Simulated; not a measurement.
# Liquid HfO2 at 3173 K (129 atoms): cost and accuracy of settings, part 2 of 3

One fixed geometry of liquid HfO2 at 3173 K (129 atoms) is solved on a ladder of settings. A setting counts as converged where the r.m.s. difference of forces stays under 1 % of the r.m.s. force.

Kohn-Sham DFT, PBE, PAW (set soft_2), plane waves.

The cell: 43 Hf and 86 O. The network of bonds at the start is that of the classical potential that made the cell. The Brillouin zone is sampled at Γ only, in a cell whose shortest periodic width is 12 Å. The levels lack spin–orbit coupling.

So far. Step 3 (Support functions low): Forces differ from the reference by 2.9 meV/Å r.m.s., 0.20 % of their size, well within a tolerance of 1 %; the energy by -6.2 meV/atom and the pressure by -0.033 GPa. It took 2.6 min and 16 cycles; the reference's time can't be set against it, since the two runs asked for unlike analyses. The two runs also began from different starting densities, which bears on cycles and time.

## (5) Cutoff 250 eV

The basis is cut, and this run measures the price in accuracy. It goes from 420 to 250 eV.

This step: Kohn-Sham DFT, PBE, PAW (set soft_2), plane waves.

File input.yaml:

```yaml
crystal:
  lattice:
    - [12.2605, 0.0, 0.0]
    - [0.0, 12.2605, 0.0]
    - [0.0, 0.0, 12.2605]
  atoms:
    [... the 129 atom lines of step 2 ...]
kpoints:
  mp_grid: { grid: [1, 1, 1] }
hamiltonian:
  xc: pbe
scf:
  occupations: { method: fermi_dirac, width: 0.273 }
output:
  forces: true
  stress: true
  populations: true
  dos:
    method: { smearing: { sigma: 0.1 } }
    de: 0.1
    projected: { site_lists: { Hf: [Hf], O: [O] } }
  eigenvalues: true
basis:
  ecutwfc: "250 eV"
```

Command:

```bash
$ dft run input.yaml --threads 16 --pin off --max-ram 31232MiB --backend cpu --events-out ev --progress --plain --runs-dir out
```

Numbers of over 12 decimals in the logs are rounded to 6 here.

Output:

```text
Warning: basis.ecutwfc = 250 eV is below the records' recommended 420 eV, and the density's cutoff is lower with it unless basis.ecutrho_ratio is high enough to keep the records' density cutoff: compare with a run at a higher cutoff
[...]
Crystal: 129 atoms, lattice volume = 1842.997 Å³
Basis set: ecut = 250 eV, 16519 PW (Γ), exchange–correlation on 128×128×128 points (8 copies of the dense FFT grid, shifted against one another)
Bands: 1038, of which v1, the nominal top of the filled ones, is band 817 counted from 1 (816 counted from 0)
Symmetry: 1 space group operations
[...]
k-points: 1
[...]
SCF iter   1: F=—  HF=-724798.190839 eV  |F-HF|=—  |Δ(HF+E_count)|=         —  Δρ=5.33e-2  dr2=1.93e1  ethr=1.77e-3  ⟨swp⟩=4.0  Hψ=3010  notcnv=0
[...]
SCF iter  14: F=-724783.091400 eV  HF=-724783.091400 eV  |F-HF|=2.96e-8  |Δ(HF+E_count)|=   9.95e-8  Δρ=1.55e-6  dr2=5.20e-8  ethr=6.12e-12  ⟨swp⟩=3.0  Hψ=2657  notcnv=0
SCF 1 converged in 14 iterations: F = -724783.091400 eV  dr2 = 5.20e-8
[...]
SCF converged after 14 iterations
Free energy (F): -724783.091400 eV
[...]
Internal energy: -724782.324684 eV  (E = F + TS)
E sigma→0 (E₀):  -724782.708042 eV
Entropy (-TS):   -0.766716 eV (-5.944 meV/atom)
Fermi energy:    12.316956 eV
[...]
--- Forces (eV/Å), atoms counted from 1 ---
  atom   1  Hf     0.53539204    -2.14870423    -0.58053036
  atom   2  Hf    -0.01954472     0.20074725     1.36204666
  atom   3  Hf    -0.61308947     0.76215330     1.81236218
  atom   4  Hf     1.59865676     0.81987743    -0.22308201
  atom   5  Hf     1.27067637     1.73368798     4.19377360
  atom   6  Hf     1.76631935    -2.71181169     2.27030871
  atom   7  Hf    -0.26687780     0.00473435     1.05871943
  atom   8  Hf    -3.97940524    -2.20664983     0.75273199
  atom   9  Hf     0.70708230    -1.37811468     0.41475242
  atom  10  Hf     0.62703554     0.62574339     0.25362591
  atom  11  Hf     3.26673654    -0.24472307    -2.69863203
  atom  12  Hf     0.73769294     1.17752782    -0.96835545
  atom  13  Hf    -2.24161792    -0.52222416     0.83505973
  atom  14  Hf     1.51275727    -0.61035913    -1.62964923
[...]
atom 128  O      1.76610507     1.88722717    -0.14815137
  atom 129  O     -0.59159469    -1.77829719    -0.15045132
  max |Σ_I F_I| component: 2.06e-4 eV/Å
--- Stress (GPa, compression-positive) ---
       -7.614101       0.056922       0.757705
        0.056922      -7.584946      -1.797737
        0.757705      -1.797737      -8.507898
  P = ⅓ Tr σ = -7.9023 GPa (-79.023 kbar)
--- Band table (eV) ---
[...]
--- Löwdin populations: 129 sites ---
  site symbol       q [e]
     0     Hf     24.4738
     1     Hf     24.5984
     2     Hf     24.4078
[...]
128      O      6.6649
  spilling = 0.002434 (of n_electrons = 1634.000000)
```

Run time: 25 s. Hardware: 16 threads of Arm Neoverse V2, shared host; peak memory 2.7 GiB.

The program notes that the cutoff lies under the one recommended for these potentials.

Forces differ from the reference by 251 meV/Å r.m.s., 17 % of their size, far over a tolerance of 1 %; the energy by +1548 meV/atom, the pressure by +1.2 GPa and the level spacing by -0.032 eV. The setting is coarser than the default on purpose.

## (6) Cutoff 300 eV

The basis is cut, and this run measures the price in accuracy. It goes from 420 to 300 eV.

Changes to input.yaml since step 5:

```diff
@@ -18,3 +18,3 @@
   dos:
-    method: { smearing: { sigma: 0.1 } }
+    method: { smearing: { sigma: 0.15 } }
     de: 0.1
@@ -23,2 +23,2 @@
 basis:
-  ecutwfc: "250 eV"
+  ecutwfc: "300 eV"
```

Output:

```text
[...]
Crystal: 129 atoms, lattice volume = 1842.997 Å³
Basis set: ecut = 300 eV, 21823 PW (Γ), exchange–correlation on 144×144×144 points (8 copies of the dense FFT grid, shifted against one another)
Bands: 1038, of which v1, the nominal top of the filled ones, is band 817 counted from 1 (816 counted from 0)
Symmetry: 1 space group operations
[...]
k-points: 1
[...]
SCF iter   1: F=—  HF=-724941.624914 eV  |F-HF|=—  |Δ(HF+E_count)|=         —  Δρ=1.76e-2  dr2=1.75e0  ethr=1.77e-3  ⟨swp⟩=5.0  Hψ=3005  notcnv=0
[...]
SCF iter  13: F=-724941.272500 eV  HF=-724941.272499 eV  |F-HF|=1.77e-8  |Δ(HF+E_count)|=   3.22e-8  Δρ=1.21e-6  dr2=3.71e-8  ethr=6.12e-12  ⟨swp⟩=2.0  Hψ=3575  notcnv=0
SCF 1 converged in 13 iterations: F = -724941.272500 eV  dr2 = 3.71e-8
[...]
SCF converged after 13 iterations
Free energy (F): -724941.272500 eV
[...]
Internal energy: -724940.530052 eV  (E = F + TS)
E sigma→0 (E₀):  -724940.901276 eV
Entropy (-TS):   -0.742448 eV (-5.755 meV/atom)
Fermi energy:    12.355171 eV
[...]
--- Forces (eV/Å), atoms counted from 1 ---
  atom   1  Hf     0.50332445    -1.84151554    -0.48824255
  atom   2  Hf    -0.01020942     0.13286889     1.15442163
  atom   3  Hf    -0.67777716     0.78960671     1.65394769
  atom   4  Hf     1.27682521     0.77642351    -0.28006602
  atom   5  Hf     1.24874942     1.65793456     3.66235512
  atom   6  Hf     1.59551182    -2.71140745     2.14029267
  atom   7  Hf    -0.20167614     0.09616475     1.14931761
  atom   8  Hf    -3.71892504    -2.07242199     0.67920363
  atom   9  Hf     0.76793150    -1.13520939     0.20308413
  atom  10  Hf     0.39872746     0.60132289     0.26863702
  atom  11  Hf     2.98305873     0.00184273    -2.69894582
  atom  12  Hf     0.88001231     1.14214720    -0.95912395
  atom  13  Hf    -1.98834492    -0.60846667     0.93929500
  atom  14  Hf     1.69032511    -0.79657884    -1.78722141
[...]
atom 128  O      1.58357190     1.62515020     0.01987233
  atom 129  O     -0.62926041    -2.11138324    -0.24041999
  max |Σ_I F_I| component: 8.79e-5 eV/Å
--- Stress (GPa, compression-positive) ---
       -8.772711       0.113177       0.681822
        0.113177      -8.868809      -1.866250
        0.681822      -1.866250      -9.685609
  P = ⅓ Tr σ = -9.1090 GPa (-91.090 kbar)
--- Band table (eV) ---
[...]
--- Löwdin populations: 129 sites ---
  site symbol       q [e]
     0     Hf     24.4807
     1     Hf     24.6077
     2     Hf     24.4153
[...]
128      O      6.6528
  spilling = 0.002613 (of n_electrons = 1634.000000)
```

Elapsed: 29 s, on 16 threads; peak memory 3.3 GiB; 7.1 min of CPU time.

Forces differ from the reference by 134 meV/Å r.m.s., 9.2 % of their size, far over a tolerance of 1 %; the energy by +322 meV/atom and the level spacing by -0.011 eV. The setting is coarser than the default on purpose.

## (7) Dispersion D4

Semilocal functionals miss long-range dispersion, so a term for it is added. Such a term doesn't depend on the density, so the levels stay.

This step: Kohn-Sham DFT, PBE+D4, PAW (set soft_2), plane waves.

Changes to input.yaml since step 6:

```diff
@@ -11,2 +11,3 @@
   xc: pbe
+  dispersion: d4
 scf:
@@ -22,3 +23 @@
   eigenvalues: true
-basis:
-  ecutwfc: "300 eV"
```

Output:

```text
[...]
Crystal: 129 atoms, lattice volume = 1842.997 Å³
Basis set: ecut = 420 eV, 36041 PW (Γ), exchange–correlation on 180×180×180 points (8 copies of the dense FFT grid, shifted against one another)
Bands: 1038, of which v1, the nominal top of the filled ones, is band 817 counted from 1 (816 counted from 0)
Symmetry: 1 space group operations
[...]
k-points: 1
[...]
SCF iter   1: F=—  HF=-725002.118158 eV  |F-HF|=—  |Δ(HF+E_count)|=         —  Δρ=4.97e-3  dr2=5.60e-1  ethr=1.77e-3  ⟨swp⟩=5.0  Hψ=3202  notcnv=0
[...]
SCF iter  11: F=—  HF=-725002.066593 eV  |F-HF|=—  |Δ(HF+E_count)|=   9.33e-7  Δρ=5.13e-6  dr2=5.47e-7  ethr=6.02e-11  ⟨swp⟩=2.0  Hψ=1902  notcnv=0
SCF iter  12: F=-725002.066594 eV  HF=-725002.066594 eV  |F-HF|=3.93e-8  |Δ(HF+E_count)|=   1.69e-7  Δρ=1.70e-6  dr2=6.91e-8  ethr=6.12e-12  ⟨swp⟩=5.0  Hψ=3912  notcnv=0
SCF 1 converged in 12 iterations: F = -725002.066594 eV  dr2 = 6.91e-8
[...]
SCF converged after 12 iterations
Free energy (F): -725002.066594 eV
[...]
Internal energy: -725001.331883 eV  (E = F + TS)
E sigma→0 (E₀):  -725001.699239 eV
Entropy (-TS):   -0.734710 eV (-5.695 meV/atom)
Fermi energy:    12.366260 eV
[...]
Σ components = -725002.066594   (vs F -725002.066594, Δ=0.00e0)
--- Forces (eV/Å), atoms counted from 1 ---
  atom   1  Hf     0.51738593    -1.76304731    -0.34535297
  atom   2  Hf    -0.05261160     0.23563936     0.96842398
  atom   3  Hf    -0.73632063     0.85993891     1.68644710
  atom   4  Hf     1.13971485     0.83217610    -0.40092269
[...]
atom 129  O     -0.64018533    -2.08576846    -0.24643020
  max |Σ_I F_I| component: 1.23e-4 eV/Å
--- Stress (GPa, compression-positive) ---
      -10.702703       0.298025       0.799356
        0.298025     -10.685207      -1.797336
        0.799356      -1.797336     -11.613807
  P = ⅓ Tr σ = -11.0006 GPa (-110.006 kbar)
--- Band table (eV) ---
[...]
--- Löwdin populations: 129 sites ---
  site symbol       q [e]
     0     Hf     24.4881
     1     Hf     24.6164
     2     Hf     24.4219
[...]
128      O      6.6426
  spilling = 0.002900 (of n_electrons = 1634.000000)
```

Elapsed: 43 s, on 16 threads; peak memory 4.5 GiB; 11 min of CPU time.

Forces differ from the reference by 13 meV/Å r.m.s., 0.90 % of their size; the pressure by -1.9 GPa.

## (8) Own harder PAW set (930 eV)

Another set of potentials is tried, to see how much of the result hangs on them. Both sets freeze the same number of core electrons. Besides, the cutoff goes from 420 to 930 eV.

This step: Kohn-Sham DFT, PBE, PAW (dft set), plane waves.

Changes to input.yaml since step 7:

```diff
@@ -11,3 +11,3 @@
   xc: pbe
-  dispersion: d4
+  pseudopotentials: { kind: paw, source: dft }
 scf:
@@ -19,3 +19,3 @@
   dos:
-    method: { smearing: { sigma: 0.15 } }
+    method: { smearing: { sigma: 0.1 } }
     de: 0.1
```

Output:

```text
[...]
Crystal: 129 atoms, lattice volume = 1842.997 Å³
Basis set: ecut = 930 eV, 118721 PW (Γ), exchange–correlation on 288×288×288 points (8 copies of the dense FFT grid, shifted against one another)
Bands: 1038, of which v1, the nominal top of the filled ones, is band 817 counted from 1 (816 counted from 0)
Symmetry: 1 space group operations
[...]
k-points: 1
[...]
SCF iter   1: F=—  HF=-725721.237355 eV  |F-HF|=—  |Δ(HF+E_count)|=         —  Δρ=9.17e-2  dr2=1.50e2  ethr=3.10e-3  ⟨swp⟩=5.0  Hψ=3424  notcnv=0
[...]
SCF iter  16: F=—  HF=-725677.494555 eV  |F-HF|=—  |Δ(HF+E_count)|=   1.59e-7  Δρ=2.32e-6  dr2=1.38e-7  ethr=8.16e-11  ⟨swp⟩=3.0  Hψ=1651  notcnv=0
SCF iter  17: F=-725677.494555 eV  HF=-725677.494555 eV  |F-HF|=9.20e-9  |Δ(HF+E_count)|=   1.08e-7  Δρ=1.66e-6  dr2=5.78e-8  ethr=6.12e-12  ⟨swp⟩=9.0  Hψ=3576  notcnv=0
SCF 1 converged in 17 iterations: F = -725677.494555 eV  dr2 = 5.78e-8
[...]
SCF converged after 17 iterations
Free energy (F): -725677.494555 eV
[...]
Internal energy: -725676.758314 eV  (E = F + TS)
E sigma→0 (E₀):  -725677.126435 eV
Entropy (-TS):   -0.736241 eV (-5.707 meV/atom)
Fermi energy:    11.564230 eV
[...]
Σ components = -725677.494555   (vs F -725677.494555, Δ=0.00e0)
--- Forces (eV/Å), atoms counted from 1 ---
  atom   1  Hf     0.52156338    -1.76560331    -0.32358581
  atom   2  Hf    -0.06167747     0.24922590     0.95978320
  atom   3  Hf    -0.75179928     0.86791643     1.69426311
  atom   4  Hf     1.16493937     0.83521934    -0.38682791
[...]
atom 129  O     -0.61955168    -2.07770557    -0.26393362
  max |Σ_I F_I| component: 1.27e-4 eV/Å
--- Stress (GPa, compression-positive) ---
       -8.778289       0.285669       0.794077
        0.285670      -8.761443      -1.791139
        0.794077      -1.791139      -9.704963
  P = ⅓ Tr σ = -9.0816 GPa (-90.816 kbar)
--- Band table (eV) ---
[...]
--- Löwdin populations: 129 sites ---
  site symbol       q [e]
     0     Hf     24.4992
     1     Hf     24.6298
     2     Hf     24.4289
[...]
128      O      6.6416
  spilling = 0.002661 (of n_electrons = 1634.000000)
```

The job ended after 2.7 min (16 threads; peak memory 13 GiB).

Keys that differ from the reference: hamiltonian.pseudopotentials.kind = "paw" and hamiltonian.pseudopotentials.source = "dft".

Forces differ from the reference by 2.8 meV/Å r.m.s., 0.20 % of their size; the pressure by +0.035 GPa. It took 2.7 min and 17 cycles; the reference's time can't be set against it, since the two runs asked for unlike analyses.

## (9) A changed input

A doubtful change is made on purpose, to see how the program answers.

This step: Kohn-Sham DFT, PBE, PAW (set soft_2), localised support functions (low), truncated density matrix.

input.yaml, the sections that differ from step 8:

```yaml
hamiltonian:
  xc: pbe
scf:
  occupations: { method: fixed }
  eigensolver:
    kind:
      support_functions: { accuracy: low, density_matrix: { truncated: {} } }
  max_iter: 75
output:
  forces: true
  eigenvalues: true
  populations: true
# crystal, kpoints: as in step 8
```

Output:

```text
Error: 2 input errors — fix all and re-run
  1. scf.eigensolver.kind.support_functions.density_matrix.truncated with output.eigenvalues: true / output.band_residual_tolerance — output.eigenvalues: true solves for levels over bands that are not computed with a truncated density matrix; leave output.eigenvalues out, or use density_matrix: full
  2. scf.eigensolver.kind.support_functions.density_matrix.truncated with output.populations / output.dos.projected / output.hubbard — populations and occupation matrices are of bands that are not computed with a truncated density matrix; use density_matrix: full
```

Wall time 0.03 s (16 threads); peak memory 0.032 GiB.

The run ended with an error.

The program's message: “Error: 2 input errors — fix all and re-run”

The fault in the input: levels asked of a truncated density matrix (support_functions.accuracy = "low", support_functions.density_matrix.truncated = {}, scf.occupations.method = "fixed" and scf.occupations.width removed). The fix is to ask for no levels or populations, or keep the full density matrix.

## (10) What each setting buys

Differences are against the plane-wave reference (Kohn-Sham DFT, PBE, PAW (set soft_2), plane waves), whose r.m.s. force component is 1.45 eV/Å. Energies are set beside the reference only for runs with its functional, potentials and electron count. The program adds a Pulay correction for the finite basis to its stress, so pressure follows the cutoff otherwise than in a code without one. Times are for 16 threads of Arm Neoverse V2, shared host. The reference's time includes ELF and grids, which some other runs skip.

```
                        run  Δ force, r.m.s. (meV/Å)  share of r.m.s. force (%)  Δ energy (meV/atom)  Δ pressure (GPa)  Δ gap (eV)  cycles     time  host memory (GiB)
                  reference                        -                          -                    -                 -           -      12     38 s                4.5
      support functions low                     2.88                      0.198                -6.16           -0.0333     -3.0e-4      16  2.6 min                6.4
     support functions high                     2.79                      0.192                -6.34           -0.0326      3.0e-4      28   22 min                 26
              cutoff 250 eV                      251                       17.3                 1548              1.21     -0.0319      14     25 s                2.7
              cutoff 300 eV                      134                       9.19                  322            0.0074     -0.0107      13     29 s                3.3
              dispersion D4                     13.0                      0.895                    -             -1.88           0      12     43 s                4.5
own harder PAW set (930 eV)                     2.84                      0.196                    -            0.0349     -7.0e-4      17  2.7 min                 13
```

[end of part 2 of 3]

[Logs are printed without paths, hosts, clocks, repeated set-up lines and the standing remarks that a program may print on its own settings, such as how far it seeks lower states.]

[Hosts, paths, dates, database ids (printed as entryN), source tags and the programs' standing remarks are cut or masked in the printed files.]
